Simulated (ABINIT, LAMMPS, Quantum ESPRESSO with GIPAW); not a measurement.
# Melt-quench, DFT and GIPAW on a model amorphous silicon oxynitride

Aim: build a small model, relax it by DFT, and compute the NMR parameters of every atom, sorted by its surroundings. The system is an amorphous silicon oxynitride of 29 atoms, Si11O10N8.

## (1) Melt and quench

A disordered network takes many picoseconds of dynamics to form, which is cheap only with a classical potential.

5 SiO2 and 2 Si3N4 are placed at random in a cube, melted at 4000 K and cooled at 10 K/ps under a pair potential with partial charges, then annealed from 600 K and put through a short minimisation. The parameters are a working set for making starting structures, not a validated force field for this composition.

glass.data reads:

```
glass

29 atoms
3 atom types

0 7.2112 xlo xhi
0 7.2112 ylo yhi
0 7.2112 zlo zhi

Masses

1 28.085 # Si
2 15.999 # O
3 14.007 # N

Atoms # charge

1 1 2.4000 0.8818 0.3921 1.2578
2 1 2.4000 6.4248 3.4912 2.5342
3 1 2.4000 4.9475 5.4160 5.1239
4 1 2.4000 4.2741 4.7143 0.0294
5 1 2.4000 6.9839 3.2258 5.0922
6 1 2.4000 5.5530 1.8740 2.0048
7 1 2.4000 0.6767 0.4635 3.0933
8 1 2.4000 3.5880 2.8819 1.5959
9 1 2.4000 0.9641 3.1243 2.8970
10 1 2.4000 1.9902 2.7264 6.2455
11 1 2.4000 5.5769 1.2622 0.1907
12 2 -1.2000 5.6954 3.6451 6.2243
13 2 -1.2000 7.0390 4.8479 1.5206
14 2 -1.2000 4.0458 2.7561 4.5168
15 2 -1.2000 6.8857 7.0517 5.8326
16 2 -1.2000 4.1662 0.0773 0.7366
17 2 -1.2000 0.9925 4.3797 6.4582
18 2 -1.2000 2.5225 4.9438 3.4485
19 2 -1.2000 3.0949 0.3161 3.5011
20 2 -1.2000 6.5028 5.9393 3.7814
21 2 -1.2000 1.9726 6.9450 7.0264
22 3 -1.8000 4.8070 5.6538 1.5741
23 3 -1.8000 0.8571 2.6473 0.9317
24 3 -1.8000 3.3405 4.4085 5.1405
25 3 -1.8000 1.5598 5.9793 1.4890
26 3 -1.8000 0.9618 5.9225 4.3494
27 3 -1.8000 4.9636 0.6068 4.4300
28 3 -1.8000 4.8918 4.1269 3.4922
29 3 -1.8000 0.7507 1.3288 5.8458
```

in.glass reads:

```
units metal
atom_style charge
boundary p p p
read_data glass.data
pair_style hybrid/overlay coul/dsf 0.25 8.0 pedone 5.5
pair_coeff * * coul/dsf
pair_coeff 1 1 pedone 0 1 1 20 # Si-Si
pair_coeff 1 2 pedone 0.340554 2.0067 2.1 1 # Si-O
pair_coeff 1 3 pedone 0.44272 2.0067 2.2 1 # Si-N
pair_coeff 2 2 pedone 0.042395 1.379316 3.618701 22 # O-O
pair_coeff 2 3 pedone 0.042395 1.379316 3.763449 22 # O-N
pair_coeff 3 3 pedone 0.042395 1.379316 3.913987 22 # N-N
neigh_modify every 1 delay 0 check yes one 4000
minimize 1e-6 1e-6 300 3000
reset_timestep 0
timestep 0.001
velocity all create 4000 5294 mom yes rot yes
thermo_style custom step temp pe press vol density
thermo 5000
fix 1 all nvt temp 4000 4000 0.1
run 20000
unfix 1
timestep 0.002
thermo 15416
dump 1 all custom 37000 quench.dump id type xs ys zs
dump_modify 1 sort id
fix 2 all nvt temp 4000 300 0.1
run 185000
unfix 2
undump 1
thermo 2500
fix 3 all npt temp 600 300 0.1 iso 1.0 1.0 1.0
run 15000
unfix 3
fix 4 all box/relax iso 0.0
minimize 1e-10 1e-8 2000 20000
write_dump all custom final.dump id type xs ys zs modify sort id
```

Started as:

```bash
lmp -in in.glass -log none -nocite
```

Log:

```text
LAMMPS
  orthogonal box = (0 0 0) to (7.2112 7.2112 7.2112)
  29 atoms
   Step          Temp          E_pair         E_mol          TotEng         Press
         0   0             -224.28799      0             -224.28799      465042.66
        67   0             -626.28904      0             -626.28904     -90994.174
67 steps with 29 atoms
Minimization stats:
  Stopping criterion = energy tolerance
  Energy initial, next-to-last, final =
     -224.287988959136  -626.288703955784  -626.289042273999
   Step          Temp          PotEng         Press          Volume        Density
         0   4000          -626.28904     -49757.926      374.99253      2.5726954
      5000   4784.8097     -617.15096     -26201.719      374.99253      2.5726954
     10000   3824.6797     -616.03303     -66434.705      374.99253      2.5726954
     15000   4623.9002     -615.39123      23022.845      374.99253      2.5726954
     20000   3074.4404     -614.8048      -61071.697      374.99253      2.5726954
20000 steps with 29 atoms
   Step          Temp          PotEng         Press          Volume        Density
     20000   3074.4404     -614.8048      -61071.697      374.99253      2.5726954
     30832   4109.8428     -615.59991     -27986.721      374.99253      2.5726954
     46248   3501.7887     -618.44316     -78309.339      374.99253      2.5726954
     61664   3725.0585     -622.12322      882.17914      374.99253      2.5726954
     77080   2435.3227     -625.49428     -27209.601      374.99253      2.5726954
     92496   2386.82       -627.3574      -46164.708      374.99253      2.5726954
    107912   1721.2313     -626.09955     -76153.571      374.99253      2.5726954
    123328   1834.1278     -629.5185      -131124.18      374.99253      2.5726954
    138744   1605.0232     -631.00122     -76196.278      374.99253      2.5726954
    154160   848.41353     -630.85663     -65582.675      374.99253      2.5726954
    169576   1034.0972     -631.88311     -96134.582      374.99253      2.5726954
    184992   674.97807     -633.73542     -89113.603      374.99253      2.5726954
    200408   439.32433     -635.09287     -109102.54      374.99253      2.5726954
    205000   328.37151     -635.04836     -94997.426      374.99253      2.5726954
185000 steps with 29 atoms
   Step          Temp          PotEng         Press          Volume        Density
    205000   328.37151     -635.04836     -94997.426      374.99253      2.5726954
    207500   560.1568      -635.10822      11597.876      350.98421      2.7486751
    210000   446.953       -635.40978      3103.5311      353.39162      2.7299503
    212500   436.73802     -636.00941      28291.961      347.35072      2.7774278
    215000   396.47546     -635.83069      2309.6722      348.79188      2.7659519
    217500   300.96522     -635.98974     -8103.9215      354.87253      2.718558
    220000   379.42548     -636.32986      295.72258      351.70162      2.7430683
15000 steps with 29 atoms
WARNING: Energy due to 1 extra global DOFs will be included in minimizer energies
   Step          Temp          PotEng         Press          Volume        Density
    220000   379.42548     -636.32986      295.72258      351.70162      2.7430683
    220086   379.42548     -637.26014      4332.6309      349.73642      2.7584818
86 steps with 29 atoms
Minimization stats:
  Stopping criterion = energy tolerance
  Energy initial, next-to-last, final =
     -636.329863737107  -637.260135875695  -637.260135922651
```

## (2) Relaxing the model

Shieldings move by ppm for hundredths of an ångström, so the atoms must first be relaxed by DFT. Cell and atoms are free.

This step: DFT, PBE, plane-wave PAW (pslibrary 1.0.0 recipes), relaxation (Quantum ESPRESSO with GIPAW 8.0dev (patched build)).

relax.in reads:

```
&control
  calculation = 'vc-relax'
  prefix = 'x'
  outdir = './tmp/'
  pseudo_dir = './'
  nstep = 90
  forc_conv_thr = 0.00233372
  etot_conv_thr = 2.0d-04
/
&system
  ibrav = 0
  nat = 29
  ntyp = 3
  ecutwfc = 50
  ecutrho = 340
  nbnd = 78
  nosym = .true.
/
&electrons
  conv_thr = 1.0d-06
  mixing_beta = 0.6
  electron_maxstep = 100
/
&ions
/
&cell
  press_conv_thr = 3
/
ATOMIC_SPECIES
  Si 28.085 Si.pbe-n-kjpaw_psl.1.0.0-gipaw.UPF
  O 15.999 O.pbe-n-kjpaw_psl.1.0.0-gipaw.UPF
  N 14.007 N.pbe-n-kjpaw_psl.1.0.0-gipaw.UPF
CELL_PARAMETERS angstrom
  7.04552922 0.00000000 0.00000000
  0.00000000 7.04552922 0.00000000
  0.00000000 0.00000000 7.04552922
ATOMIC_POSITIONS crystal
  Si 0.81621400 0.15081000 0.20032600
  Si 0.51469100 0.23930600 0.75504800
  Si 0.94637700 0.19515300 0.77625500
  Si 0.11615900 0.00215000 0.44217300
  Si 0.20044600 0.72909000 0.22520600
  Si 0.95481100 0.61522400 0.90757300
  Si 0.26459300 0.90497400 0.81946600
  Si 0.60280800 0.64888600 0.69262000
  Si 0.79160300 0.71245200 0.30096100
  Si 0.48783000 0.41958400 0.36594700
  Si 0.48555700 0.04368400 0.15485300
  O 0.79324800 0.72680800 0.78794200
  O 0.55105700 0.45797700 0.81709300
  O 0.31841200 0.54572600 0.27544500
  O 0.97845200 0.16324600 0.35294500
  O 0.41120600 0.28741800 0.55027500
  O 0.41300200 0.77541900 0.69759700
  O 0.91975400 0.15675300 0.00079000
  O 0.00126600 0.42418400 0.78639100
  O 0.85398300 0.57089900 0.11447200
  O 0.73194900 0.17915400 0.69474200
  N 0.01313100 0.77780800 0.38107800
  N 0.59450300 0.25836300 0.22433700
  N 0.30555700 0.95323600 0.28411700
  N 0.42318300 0.07458000 0.91468700
  N 0.10942900 0.03614500 0.68159300
  N 0.64587600 0.59015500 0.45689000
  N 0.15000400 0.74986900 0.97934900
  N 0.69775900 0.91751700 0.20244300
K_POINTS crystal
  1
  0.25 0.25 0.25 1
```

Started as:

```bash
mpirun -np 8 pw.x -in relax.in > relax.out
```

Log:

```text
WARNING: with nosym the typed k points are used as they stand, and they do not fill a uniform mesh. If they are an irreducible set, use K_POINTS automatic, or type the whole mesh

     bravais-lattice index     =            0
     lattice parameter (alat)  =      13.3141  a.u.
     unit-cell volume          =    2360.1384 (a.u.)^3
     number of atoms/cell      =           29
     number of atomic types    =            3
     number of electrons       =       144.00
     number of Kohn-Sham states=           78
     kinetic-energy cutoff     =      50.0000  Ry
     charge density cutoff     =     340.0000  Ry
     scf convergence threshold =      1.0E-06
     mixing beta               =       0.6000
     number of iterations used =            8  plain     mixing
     energy convergence thresh.=      2.0E-04
     force convergence thresh. =      2.3E-03
     press convergence thresh. =      3.0E+00
     Exchange-correlation= SLA-PW-PBX-PBC
                           (   1   4   3   4   0   0   0)
     nstep                     =           90

     celldm(1)=  13.314121  celldm(2)=   0.000000  celldm(3)=   0.000000
     celldm(4)=   0.000000  celldm(5)=   0.000000  celldm(6)=   0.000000

     crystal axes: (cart. coord. in units of alat)
               a(1) = (   1.000000   0.000000   0.000000 )
               a(2) = (   0.000000   1.000000   0.000000 )
               a(3) = (   0.000000   0.000000   1.000000 )

     reciprocal axes: (cart. coord. in units 2 pi/alat)
               b(1) = (  1.000000  0.000000  0.000000 )
               b(2) = (  0.000000  1.000000  0.000000 )
               b(3) = (  0.000000  0.000000  1.000000 )
[...]
atomic species   valence    mass     pseudopotential
     Si                4.00    28.08500     Si( 1.00)
     O                 6.00    15.99900     O ( 1.00)
     N                 5.00    14.00700     N ( 1.00)

     No symmetry found

   Cartesian axes

     site n.     atom                  positions (alat units)
         1        Si     tau(   1) = (   0.8162140   0.1508100   0.2003260  )
         2        Si     tau(   2) = (   0.5146910   0.2393060   0.7550480  )
         3        Si     tau(   3) = (   0.9463770   0.1951530   0.7762550  )
         4        Si     tau(   4) = (   0.1161590   0.0021500   0.4421730  )
         5        Si     tau(   5) = (   0.2004460   0.7290900   0.2252060  )
         6        Si     tau(   6) = (   0.9548110   0.6152240   0.9075730  )
         7        Si     tau(   7) = (   0.2645930   0.9049740   0.8194660  )
         8        Si     tau(   8) = (   0.6028080   0.6488860   0.6926200  )
         9        Si     tau(   9) = (   0.7916030   0.7124520   0.3009610  )
        10        Si     tau(  10) = (   0.4878300   0.4195840   0.3659470  )
        11        Si     tau(  11) = (   0.4855570   0.0436840   0.1548530  )
        12        O      tau(  12) = (   0.7932480   0.7268080   0.7879420  )
        13        O      tau(  13) = (   0.5510570   0.4579770   0.8170930  )
        14        O      tau(  14) = (   0.3184120   0.5457260   0.2754450  )
        15        O      tau(  15) = (   0.9784520   0.1632460   0.3529450  )
        16        O      tau(  16) = (   0.4112060   0.2874180   0.5502750  )
        17        O      tau(  17) = (   0.4130020   0.7754190   0.6975970  )
        18        O      tau(  18) = (   0.9197540   0.1567530   0.0007900  )
        19        O      tau(  19) = (   0.0012660   0.4241840   0.7863910  )
        20        O      tau(  20) = (   0.8539830   0.5708990   0.1144720  )
        21        O      tau(  21) = (   0.7319490   0.1791540   0.6947420  )
        22        N      tau(  22) = (   0.0131310   0.7778080   0.3810780  )
        23        N      tau(  23) = (   0.5945030   0.2583630   0.2243370  )
        24        N      tau(  24) = (   0.3055570   0.9532360   0.2841170  )
        25        N      tau(  25) = (   0.4231830   0.0745800   0.9146870  )
        26        N      tau(  26) = (   0.1094290   0.0361450   0.6815930  )
        27        N      tau(  27) = (   0.6458760   0.5901550   0.4568900  )
        28        N      tau(  28) = (   0.1500040   0.7498690   0.9793490  )
        29        N      tau(  29) = (   0.6977590   0.9175170   0.2024430  )

     number of k points=     1
                       cart. coord. in units 2pi/alat
[...]
Dense  grid:   250023 G-vectors     FFT dimensions: (  80,  80,  80)

     Smooth grid:   112595 G-vectors     FFT dimensions: (  60,  60,  60)

     Check: negative core charge=   -0.000004

     Initial potential from superposition of free atoms

     starting charge     143.9938, renormalised to     144.0000
     Starting wfcs are  116 randomized atomic wfcs

     Self-consistent Calculation
[...]
[... 197 further iterations ...]
[...]
End of self-consistent calculation
     [one-electron energies left out]

     highest occupied, lowest unoccupied level (ev):     5.0756   10.0967
[...]
total all-electron energy =     -8764.576319 Ry
[...]
The total energy is the sum of the following terms:
[...]
one-center paw contrib.   =    -550.69950316 Ry

     convergence has been achieved in  22 iterations

     Forces acting on atoms (cartesian axes, Ry/au):
[...]
Total force =     0.005505     Total SCF correction =     0.000072

     Computing stress (Cartesian axis) and pressure

          total   stress  (Ry/bohr**3)                   (kbar)     P=        0.40
   0.00000349   0.00000317  -0.00000197            0.51        0.47       -0.29
   0.00000317   0.00000482   0.00000116            0.47        0.71        0.17
  -0.00000197   0.00000116  -0.00000007           -0.29        0.17       -0.01

     Rough estimate of the error that the scf leaves in this stress (largest component):     0.05 kbar

     XML data file, charge density, pseudopotentials, collected wavefunctions

   JOB DONE.
```

Run time: 12 min. Hardware: 8 MPI ranks of Arm Neoverse N1, shared host; peak memory 1.5 GiB.

Step by step (22 of 23):

| step | energy less that of the first step (eV) | largest force (eV/Å) | volume (Å³) |
| --- | --- | --- | --- |
| 1 | 0.0000 | 3.1356 | 349.74 |
| 2 | -0.6936 | 1.9148 | 353.10 |
| 3 | -1.0030 | 0.7432 | 352.62 |
| 4 | -1.2041 | 0.7371 | 348.75 |
| 5 | -1.2686 | 0.7197 | 347.06 |
| 6 | -1.3143 | 0.3755 | 346.31 |
| 7 | -1.3522 | 0.3763 | 345.74 |
| 8 | -1.3762 | 0.3018 | 345.84 |
| 9 | -1.3971 | 0.2317 | 346.01 |
| 10 | -1.4128 | 0.2035 | 346.10 |
| 11 | -1.4263 | 0.1849 | 346.14 |
| 13 | -1.4475 | 0.1594 | 346.20 |
| 14 | -1.4549 | 0.1673 | 346.35 |
| 15 | -1.4610 | 0.1571 | 346.54 |
| 16 | -1.4665 | 0.1248 | 346.81 |
| 17 | -1.4709 | 0.1151 | 347.00 |
| 18 | -1.4741 | 0.1035 | 347.09 |
| 19 | -1.4761 | 0.0920 | 347.01 |
| 20 | -1.4778 | 0.0849 | 346.93 |
| 21 | -1.4790 | 0.0664 | 346.87 |
| 22 | -1.4800 | 0.0443 | 346.81 |
| 23 | -1.4781 | 0.0443 | 346.81 |

| cell as run | before | after | change |
| --- | --- | --- | --- |
| a (Å) | 7.046 | 7.103 | +0.8 % |
| b (Å) | 7.046 | 6.965 | -1.1 % |
| c (Å) | 7.046 | 7.026 | -0.3 % |
| α (°) | 90.00 | 87.81 | -2.4 % |
| β (°) | 90.00 | 87.36 | -2.9 % |
| γ (°) | 90.00 | 88.25 | -1.9 % |
| volume (Å³/atom) | 12.06 | 11.96 | -0.8 % |

The atoms that moved most (Å, as changes of fractional coordinates times the final cell):

| atom | dx | dy | dz | length |
| --- | --- | --- | --- | --- |
| O15 | -0.227 | 0.006 | 0.148 | 0.271 |
| O17 | 0.127 | 0.202 | -0.116 | 0.266 |
| O18 | 0.211 | -0.056 | 0.102 | 0.241 |
| Si4 | -0.167 | -0.096 | -0.029 | 0.195 |
| N25 | -0.123 | 0.099 | 0.067 | 0.172 |
| O13 | -0.059 | 0.100 | 0.120 | 0.167 |
| O21 | 0.054 | -0.038 | 0.147 | 0.161 |
| Si1 | -0.074 | -0.132 | 0.005 | 0.152 |

The relaxed structure:

```xyz
29
Lattice="7.1001 0.1058 0.1620 0.1054 6.9633 0.1328 0.1612 0.1324 7.0225" Properties=species:S:1:pos:R:3 pbc="T T T"
Si    5.7691    1.0308    1.5640
Si    3.8570    1.9041    5.4856
Si    6.9116    1.5976    5.7077
Si    0.7297   -0.0104    3.0949
Si    1.5281    5.1398    1.6411
Si    7.0175    4.5239    6.5779
Si    2.1681    6.5194    5.9150
Si    4.5034    4.6851    5.0093
Si    5.7490    5.0461    2.2363
Si    3.6158    3.0073    2.7478
Si    3.4163    0.4040    1.2090
O     5.8764    5.3171    5.6717
O     4.0333    3.4556    6.0084
O     2.3690    3.7865    2.0061
O     6.7947    1.2931    2.8066
O     3.0733    2.1098    4.0393
O     3.2536    5.7379    4.9524
O     6.7577    1.1327    0.2776
O     0.2921    3.0761    5.5294
O     6.1643    3.9960    1.0034
O     5.3820    1.3794    5.1683
N     0.1792    5.4102    2.7067
N     4.2604    1.8821    1.6385
N     2.2245    6.6664    2.1973
N     3.0371    0.7843    6.5693
N     0.8970    0.3547    4.7726
N     4.7655    4.1569    3.3643
N     1.3197    5.3670    6.9348
N     5.0092    6.4669    1.6090
```

The last row is the closing SCF, with the plane waves laid anew for the final cell, so its energy isn't on the footing of the rows before.

## (3) Field gradients

Nuclei with spin above ½ feel the field gradient, which sets the width and offset of their lines. It is a ground-state property, so one SCF run gives it.

This step: DFT, PBE, plane-wave PAW (JTH 2.0), scalar-relativistic, field gradients, on the relaxed atoms.

run.abi reads:

```
acell 3*1.0 Angstrom
rprim
  7.10007375 0.10584329 0.16204270
  0.10535465 6.96330874 0.13279690
  0.16119362 0.13240878 7.02247176
natom 29
ntypat 3
znucl 14 8 7
typat 1 1 1 1 1 1 1 1 1 1 1 2 2 2 2 2 2 2 2 2 2 3 3 3 3 3 3 3 3
xred
  0.80600376 0.13194235 0.20162695
  0.52216086 0.25098025 0.76435995
[... 21 atom lines left out ...]
  0.29270123 0.94743549 0.28823228
  0.40544970 0.08888646 0.92443710
  0.11044633 0.03640185 0.67637531
  0.65232124 0.57843414 0.45309119
  0.15272825 0.74999095 0.96981235
  0.68749653 0.91453932 0.19596647
pseudos "Si_PBE_JTH.xml, O_PBE_JTH.xml, N_PBE_JTH.xml"
ecut 22
pawecutdg 44
pawovlp -1
kptopt 2
ngkpt 2 2 2
nshiftk 1
shiftk 0.5 0.5 0.5
nsym 1
chkprim 0
nband 72
occopt 1
nstep 60
tolvrs 1d-12
optforces 0
optstress 0
prtwf 0
prtden 0
prteig 0
prtebands 0
prtgsr 0
nucefg 2
quadmom 0.0 -0.02558 0.02044
```

Started as:

```bash
mpirun -np 4 abinit run.abi > log
```

Log:

```text
[... echo of the input and SCF cycles left out ...]
Electric Field Gradient Calculation
[...]
atom :    1   typat :    1
[...]
Nuclear quad. mom. (barns) :    0.0000   Cq (MHz) :    0.0000   eta :    0.0000
[...]
atom :    2   typat :    1
[...]
Nuclear quad. mom. (barns) :    0.0000   Cq (MHz) :    0.0000   eta :    0.0000
[...]
atom :    3   typat :    1
[...]
Nuclear quad. mom. (barns) :    0.0000   Cq (MHz) :    0.0000   eta :    0.0000
[...]
atom :    4   typat :    1
[...]
Nuclear quad. mom. (barns) :    0.0000   Cq (MHz) :    0.0000   eta :    0.0000
[...]
atom :    5   typat :    1
[...]
Nuclear quad. mom. (barns) :    0.0000   Cq (MHz) :    0.0000   eta :    0.0000
[...]
atom :    6   typat :    1
[...]
Nuclear quad. mom. (barns) :    0.0000   Cq (MHz) :    0.0000   eta :    0.0000
[...]
atom :    7   typat :    1
[...]
Nuclear quad. mom. (barns) :    0.0000   Cq (MHz) :    0.0000   eta :    0.0000
[...]
atom :    8   typat :    1
[...]
Nuclear quad. mom. (barns) :    0.0000   Cq (MHz) :    0.0000   eta :    0.0000
[...]
atom :    9   typat :    1
[...]
Nuclear quad. mom. (barns) :    0.0000   Cq (MHz) :    0.0000   eta :    0.0000
[...]
atom :   10   typat :    1
[...]
Nuclear quad. mom. (barns) :    0.0000   Cq (MHz) :    0.0000   eta :    0.0000
[...]
atom :   25   typat :    3
[...]
Nuclear quad. mom. (barns) :    0.0204   Cq (MHz) :   -2.2538   eta :    0.4045
[...]
atom :   26   typat :    3
[...]
Nuclear quad. mom. (barns) :    0.0204   Cq (MHz) :   -2.3007   eta :    0.3118
[...]
atom :   27   typat :    3
[...]
Nuclear quad. mom. (barns) :    0.0204   Cq (MHz) :   -2.2863   eta :    0.1446
[...]
atom :   28   typat :    3
[...]
Nuclear quad. mom. (barns) :    0.0204   Cq (MHz) :   -2.5206   eta :    0.1942
[...]
atom :   29   typat :    3
[...]
Nuclear quad. mom. (barns) :    0.0204   Cq (MHz) :   -1.8528   eta :    0.2089
[...]
```

The largest coupling is 5.5 MHz, on O19 (bridging Si-O-Si).

(Part 1 of 2 ends here.)

[Banner, clock, file and message-heading lines were taken out of the pw.x and gipaw.x logs.]

[Logs are printed without paths, hosts, clocks, repeated set-up lines and the standing remarks that a program may print on its own settings, such as how far it seeks lower states.]

[Hosts, paths, dates, database ids (printed as entryN), source tags and the programs' standing remarks are cut or masked in the printed files.]

[Where a shifted k mesh is named, it is that of the shielding runs; field gradients and relaxations by the unnamed code can have run on the unshifted mesh.]
